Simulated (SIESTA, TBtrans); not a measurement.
# Green-function transport: 13 atomic layers of ZnS(001), S-terminated, between Pd(100) leads (relaxed at zero bias, lead layers held), part 3 of 3

Which level of theory is enough for the transmission of 13 atomic layers of ZnS(001), S-terminated, between Pd(100) leads (relaxed at zero bias, lead layers held)? The current runs along the third cell vector; the first and last atoms are layers of the leads.

SIESTA 5.4.2 and TBtrans 5.4.2; PBE, numerical atomic orbitals (DZP), PseudoDojo norm-conserving files converted to PSML; other levels are named step by step (the session's first sound run).

So far, conductance (G₀): step 5 (transmission at zero bias, case PBE, DZP, periodic) 9.4e-4. Also open channels of the lead: step 5 3.16.

In doubt: a PseudoDojo file used here is known to give poor structures and forces (steps 6, 7), which bears on pressures, cells, forces and phonons.

### Step 6. Self-consistent junction, 0 V, case basis SZP

This step: PBE, numerical atomic orbitals (SZP), PseudoDojo norm-conserving files converted to PSML; periodic run of the junction (SIESTA 5.4.2).

Changed here: basis SZP. A smaller basis is cheaper as a rule and a larger one more complete; the conductance shows what that is worth. The electrode was run again at this level first.

Contents of DEV.fdf:

```
SystemLabel DEV
NumberOfAtoms 39
NumberOfSpecies 3
%block ChemicalSpeciesLabel
  1 46 Pd
  2 16 S
  3 30 Zn
%endblock ChemicalSpeciesLabel
LatticeConstant 1.0 Ang
%block LatticeVectors
  3.940000 0.000000 0.000000
  0.000000 3.940000 0.000000
  0.000000 0.000000 42.803525
%endblock LatticeVectors
AtomicCoordinatesFormat Ang
%block AtomicCoordinatesAndAtomicSpecies
  0.000000 0.000000 0.985000 1
  1.970000 1.970000 0.985000 1
  1.970000 0.000000 2.955000 1
  0.000000 1.970000 2.955000 1
  0.000000 0.000000 4.925000 1
  1.970000 1.970000 4.925000 1
  1.970000 0.000000 6.895000 1
  0.000000 1.970000 6.895000 1
  0.000000 0.000000 8.894067 1
  1.970000 1.970000 8.829275 1
  1.970000 0.000000 10.803705 1
  -0.000000 1.970000 10.938420 1
  0.000000 -0.000000 12.374828 2
  1.970000 -0.000000 13.760070 3
  1.970000 1.970000 15.085500 2
  0.000000 1.970000 16.417037 3
  -0.000000 -0.000000 17.748371 2
  1.970000 0.000000 19.082477 3
  1.970000 1.970000 20.417157 2
  -0.000000 1.970000 21.751156 3
  0.000000 0.000000 23.085826 2
  1.970000 -0.000000 24.416752 3
  1.970000 1.970000 25.748320 2
  -0.000000 1.970000 27.076623 3
  -0.000000 -0.000000 28.459194 2
  1.970000 0.000000 29.895589 1
  -0.000000 1.970000 30.029147 1
  -0.000000 0.000000 31.940416 1
  1.970000 1.970000 32.002791 1
  1.970000 -0.000000 33.944005 1
  0.000000 1.970000 33.939001 1
  0.000000 0.000000 35.908525 1
  1.970000 1.970000 35.908525 1
  1.970000 0.000000 37.878525 1
  0.000000 1.970000 37.878525 1
  0.000000 0.000000 39.848525 1
  1.970000 1.970000 39.848525 1
  1.970000 0.000000 41.818525 1
  0.000000 1.970000 41.818525 1
%endblock AtomicCoordinatesAndAtomicSpecies
XC.Functional GGA
XC.Authors PBE
PAO.BasisSize SZP
PAO.EnergyShift 0.01 Ry
PAO.SplitNorm 0.15
Mesh.Cutoff 300 Ry
ElectronicTemperature 300 K
Spin non-polarized
MaxSCFIterations 200
SCF.MustConverge true
SCF.DM.Tolerance 0.0001
SCF.H.Tolerance 0.001 eV
SCF.Mixer.Method Pulay
SCF.Mixer.Weight 0.05
SCF.Mixer.History 10
WriteMullikenPop 1
%block kgrid.MonkhorstPack
  8 0 0 0.0
  0 8 0 0.0
  0 0 2 0.0
%endblock kgrid.MonkhorstPack
%block TS.Elecs
  Left
  Right
%endblock TS.Elecs
%block TS.Elec.Left
  HS ELEC.TSHS
  DM-init bulk
  chemical-potential Left
  semi-inf-direction -A3
  electrode-position 1
  bulk true
  Eta 0.0001 eV
  Out-of-core true
  tbt.Out-of-core false
%endblock TS.Elec.Left
%block TS.Elec.Right
  HS ELEC.TSHS
  DM-init bulk
  chemical-potential Right
  semi-inf-direction +A3
  electrode-position end -1
  bulk true
  Eta 0.0001 eV
  Out-of-core true
  tbt.Out-of-core false
%endblock TS.Elec.Right
%block TS.ChemPots
  Left
  Right
%endblock TS.ChemPots
%block TS.ChemPot.Left
  mu V/2
  contour.eq
    begin
      C-Left
      T-Left
    end
%endblock TS.ChemPot.Left
%block TS.Contour.C-Left
  part circle
  from -150.0 eV + V/2 to -10 kT + V/2
  points 40
  method g-legendre
%endblock TS.Contour.C-Left
%block TS.Contour.T-Left
  part tail
  from prev to inf
  points 10
  method g-fermi
%endblock TS.Contour.T-Left
%block TS.ChemPot.Right
  mu -V/2
  contour.eq
    begin
      C-Right
      T-Right
    end
%endblock TS.ChemPot.Right
%block TS.Contour.C-Right
  part circle
  from -150.0 eV - V/2 to -10 kT - V/2
  points 40
  method g-legendre
%endblock TS.Contour.C-Right
%block TS.Contour.T-Right
  part tail
  from prev to inf
  points 10
  method g-fermi
%endblock TS.Contour.T-Right
TS.Elecs.Neglect.Principal true
TS.Contours.Eq.Pole 2.5 eV
%block TS.Contours.nEq
  neq
%endblock TS.Contours.nEq
%block TS.Contour.nEq.neq
  part line
  from -|V|/2 - 5 kT to |V|/2 + 5 kT
  delta 0.02 eV
  method mid-rule
%endblock TS.Contour.nEq.neq
Diag.ParallelOverK true
SaveElectrostaticPotential true
DM.UseSaveDM true
SolutionMethod diagon
TS.HS.Save true
```

Started as:

```bash
$ OMP_NUM_THREADS=1 mpirun -n 4 siesta DEV.fdf > szp.scf0.out
```

What it wrote:

```text
[...]
initatomlists: Number of atoms, orbitals, and projectors:     39   479   702
siesta: k-grid: Number of k-points = 77
Attempting to read DM from file... Failed...
InitMesh: MESH = 48 x 48 x 450 = 1036800
[...]
iscf     Eharris(eV)        E_KS(eV)     FreeEng(eV)     dDmax    Ef(eV) dHmax(eV)
[...]
scf:   44  -132043.679678  -132043.679680  -132043.823165  0.000040 -4.228702  0.002623
   scf:   45  -132043.679676  -132043.679678  -132043.823165  0.000019 -4.228765  0.001294
   scf:   46  -132043.679677  -132043.679678  -132043.823165  0.000014 -4.228796  0.001158
   scf:   47  -132043.679673  -132043.679676  -132043.823165  0.000016 -4.228850  0.000981
[...]
SCF Convergence by DM+H criterion
max |DM_out - DM_in|         :     0.0000158798
max |H_out - H_in|      (eV) :     0.0009813526
SCF cycle converged after 47 iterations
siesta:         Total = -132043.679676
siesta:         Fermi =      -4.228850
Job completed
```

The job ended after 12 min (4 MPI ranks of Intel Xeon Platinum 8259CL at 2.50GHz (Skylake/Cascade Lake), shared host; peak memory 1.4 GiB).

Numbers from this step:

```yaml
free_energy: -132043.8232 eV
fermi_energy: -4.229 eV
orbitals: 479
lead_step: 0.002554 eV
```

Counted from each run's Fermi level, the end layer's on-site energies lie 0.0026 eV from those of the bulk electrode, a small step on average. The largest force on an atom between the electrode layers is 0.42 eV/Å.

### Step 7. T(E) at 0 V, case basis SZP

This step: PBE, numerical atomic orbitals (SZP), PseudoDojo norm-conserving files converted to PSML; Hamiltonian of the periodic cell between leads' self-energies (TBtrans 5.4.2).

Contents of TBT.fdf:

```
TS.Voltage 0 eV
TBT.HS DEV.TSHS
%block TBT.k
  14 0 0 0.0
  0 14 0 0.0
  0 0 1 0.0
%endblock TBT.k
%block TBT.Contour.line
  from -1.02 eV to 1.02 eV
  delta 0.04 eV
  method mid-rule
%endblock TBT.Contour.line
TBT.T.Bulk true
TBT.DOS.Gf true
TBT.T.Eig 0
TBT.Elecs.Eta 0.0001 eV
%include DEV.fdf
```

Started as:

```bash
$ OMP_NUM_THREADS=1 mpirun -n 4 tbtrans TBT.fdf > szp.tbt0.out
```

What it wrote:

```text
[set-up: chosen lines alone; mixer, timer, moment and ruler lines and repeats of a warning are left out throughout]
                           *  WELCOME TO TBtrans  *
reinit: Reading from file TBT.fdf
reinit: System Label: DEV
tbt: Number of transport k-points = 100
tbt: Electronic temperature (reference)             =  300.0000 K
tbt: No applied bias
tbt:           >> Electrodes <<
tbt: >> Left
tbt:   Chemical shift                               =    0.000000 eV
tbt:   Electronic temperature                       =  300.000000 K
[...]
tbt:   Electronic temperature                       =  300.000000 K
tbt:   Electrode self-energy imaginary Eta          =  0.1000E-03 eV
ts:              >> TBtrans contour <<
 Left principal cell is perfect!
 Right principal cell is perfect!
Region (23): [A]-device
  [ 9 -- 31 ]
  [ 1 -- 8 ]
  [ 9 -- 14 ]
  [ 32 -- 39 ]
  [ 25 -- 31 ]
Region (5): [TRI] device region
tbt: [memory] sum of electrode and sparse: 8.402 MB
tbt: Estimated file size of DEV.TBT.nc: 9.387 MB
[...]
Currents (ensure entire Fermi function window):
Left -> Right, V [V] / I [A]:  0.00000     V /  0.00000     A
Left -> Right, V [V] / P [W]:  0.00000     V /  0.00000     W
```

Wall time 4.1 min (4 MPI ranks); peak memory 0.22 GiB.

Numbers from this step:

- transmission at the Fermi level: 4.25e-5
- open channels of the lead: 3.078
- conductance: 4.59e-5 G₀
- conductance per area: 2.29e10 S/m²

One spin. Table of transmission by energy, zero at the Fermi level:

```tsv
energy (eV)	transmission
-1.000	8.6e-5
-0.920	6.7e-5
-0.880	5.9e-5
-0.800	4.7e-5
-0.720	3.8e-5
-0.640	3.5e-5
-0.600	3.1e-5
-0.520	3.0e-5
-0.440	2.6e-5
-0.360	2.2e-5
-0.320	2.2e-5
-0.240	2.7e-5
-0.160	3.5e-5
-0.120	3.4e-5
-0.040	5.2e-5
0.000	4.2e-5
0.040	3.8e-5
0.120	5.2e-4
0.160	2.3e-5
0.240	1.0e-5
0.320	1.8e-4
0.360	1.4e-5
0.440	1.1e-5
0.520	6.6e-6
0.600	5.4e-6
0.640	5.1e-6
0.720	5.0e-6
0.800	5.2e-6
0.880	5.7e-6
0.920	6.0e-6
1.000	6.7e-6
```

The conductance is 4.6e-5 G0, 0.049 times that of the case PBE, DZP, periodic. Per area that is a resistance of 43.6 Ω µm².

### Step 8. Levels compared

This step: transmission of one junction over levels of basis, functional and code, with cost (SIESTA post-processed).

The levels are set side by side. They share one geometry, unless a row names other leads, so they differ by the settings that each row names.

Times from shared hosts. Ladder, by row:

```tsv
level	program	T at E_F, sum over listed spins	conductance (G0)	r.m.s. of T(E) from the first row	core-minutes, all zero-bias steps
PBE, DZP, periodic	TBtrans	9.95e-4	9.43e-4	0	196.2
basis SZP	TBtrans	4.25e-5	4.59e-5	0.004447	68.57
```

1e-10 stands for smaller values and for energies where a level's lead has no channel. Transmission against energy, zero at the Fermi level:

```tsv
energy (eV)	PBE, DZP, periodic	basis SZP
-1.000	3.8e-4	8.6e-5
-0.920	3.5e-4	6.7e-5
-0.880	3.4e-4	5.9e-5
-0.800	3.1e-4	4.7e-5
-0.720	3.2e-4	3.8e-5
-0.640	3.0e-4	3.5e-5
-0.600	3.0e-4	3.1e-5
-0.520	3.1e-4	3.0e-5
-0.440	3.4e-4	2.6e-5
-0.360	3.8e-4	2.2e-5
-0.320	4.0e-4	2.2e-5
-0.240	4.8e-4	2.7e-5
-0.160	6.1e-4	3.5e-5
-0.120	6.9e-4	3.4e-5
-0.040	9.3e-4	5.2e-5
0.000	1.0e-3	4.2e-5
0.040	9.2e-4	3.8e-5
0.120	0.00122	5.2e-4
0.160	0.00128	2.3e-5
0.240	3.4e-4	1.0e-5
0.320	0.0173	1.8e-4
0.360	0.00116	1.4e-5
0.440	0.00104	1.1e-5
0.520	0.00129	6.6e-6
0.600	0.00179	5.4e-6
0.640	0.00217	5.1e-6
0.720	0.00337	5.0e-6
0.800	0.00545	5.2e-6
0.880	0.00857	5.7e-6
0.920	0.0104	6.0e-6
1.000	0.0153	6.7e-6
```

### Step 9. Summary of results

| Property | Result |
| --- | --- |
| conductance, PBE, DZP, periodic | 9.4e-4 G₀ |
| conductance, basis SZP | 4.6e-5 G₀ |
| largest force component left on a free atom in the relaxation shown, at its settings | 0.0948 eV/Å |

What this shows: The conductance is 9.4e-4 G0 by PBE, DZP, periodic and spans 4.6e-5 (basis SZP) to 9.4e-4 G0 (PBE, DZP, periodic) over the 2 levels of the ladder counted here; side tests aren't counted. So the choice decides the result. In the case PBE, DZP, periodic the junction passes 0.030 % of what the lead's channels allow, which is tunnelling. Among rungs that give a conductance the cost spans 69 to 196 core-minutes on shared hosts, where costs within about 30 % count as alike and the number of cycles enters too; no other level comes within 10 % of the conductance by PBE, DZP, periodic. In the case basis SZP T(E) doesn't run one way near the Fermi level; it lies from 3.0e-5 to 5.2e-5 within 0.08 eV. The transverse mesh and the energy step were not refined, so the conductance is not shown to be converged. The join to the bulk electrodes is poor in 1 of the transmission runs shown, as the density of states beside them shows, so differences of a few per cent between cases aren't significant. The barrier is strained to the lead's lattice, with one termination and registry; semilocal functionals give it too small a gap. Of the session's 8 records, 1 is not shown: repeated electrode runs and relaxations, cycles of the same form as earlier ones, some side tests of settings, or summaries that rest on unsound runs.

[Logs are printed without paths, hosts, clocks, repeated set-up lines and the standing remarks that a program may print on its own settings, such as how far it seeks lower states.]

[Hosts, paths, dates, database ids (printed as entryN), source tags and the programs' standing remarks are cut or masked in the printed files.]

[The hand estimate by Mott's formula is printed only where it lies within 25 % of the full integral.]
